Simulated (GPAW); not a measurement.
Records of electronic-structure calculations.

PtSeS (1T multilayer): one start, several treatments of the self-energy. The cell holds 6 atoms: 2 Pt, 2 S and 2 Se. Cell: a = 3.617 Å, b = 3.617 Å, c = 19.200 Å, α = 90.0°, β = 90.0°, γ = 120.0°. It derives from PtSeS. Vacuum lies along c. The calculation used DFT, LDA, plane waves, PAW (and 3 further levels or steps) in GPAW 26.7.0, with cutoff 450 eV, GPAW PAW setups 1.2.1 data release, 9×9×1 k-mesh, nbands 363 in one of its runs. The one-shot HSE06 is 0.833 eV, the G0W0, extrapolated in the cutoff is 1.124 eV and the one-shot PBE0 is 1.396 eV. The known limits are not at the basis limit; no spin polarisation; d states lean on the start; no spin-orbit coupling. It took 4 runs, 42 min in all on 8 MPI ranks of Arm Neoverse V1, shared host (the runs of this entry). G0W0, extrapolated in the cutoff: +0.291 eV against one-shot HSE06, at other bands or cutoff, so not like for like. One-shot PBE0: +0.563 eV against one-shot HSE06. The structure was relaxed with LDA. Limits: no spin polarisation; no spin-orbit coupling. Bands and cutoff are finite, so the gap is not at the basis limit. The miss can reach some tenths of an eV and take either sign; the mesh is an error of its own. The program warns of a poor linear fit in the extrapolation of some level, so the extrapolated values are rough. The runs have no spin polarisation. For a closed low-spin shell that is the natural state; where a d or f shell is open it is a constraint, and the gap is then not the crystal's own.

```xyz
6
Lattice="3.6170 0.0000 0.0000 -1.8085 3.1324 0.0000 0.0000 0.0000 19.2000" Properties=species:S:1:pos:R:3
Pt    0.0000    0.0000    7.2916
S     0.0000    2.0883    8.4570
Se    1.8085    1.0441    5.9709
Pt    0.0000    0.0000   11.9960
S     0.0000    2.0883   13.1757
Se    1.8085    1.0441   10.7078
```

[Paths, hosts, dates, memory and timing lines, banners, echoed tables and standing remarks are left out of the program output.]

[Logs are printed without paths, hosts, clocks, repeated set-up lines and the standing remarks that a program may print on its own settings, such as how far it seeks lower states.]

[Runs of the session that timed out or met a known fault of the program may be left out.]

[Hosts, paths, dates, database ids (printed as entryN), source tags and the programs' standing remarks are cut or masked in the printed files.]
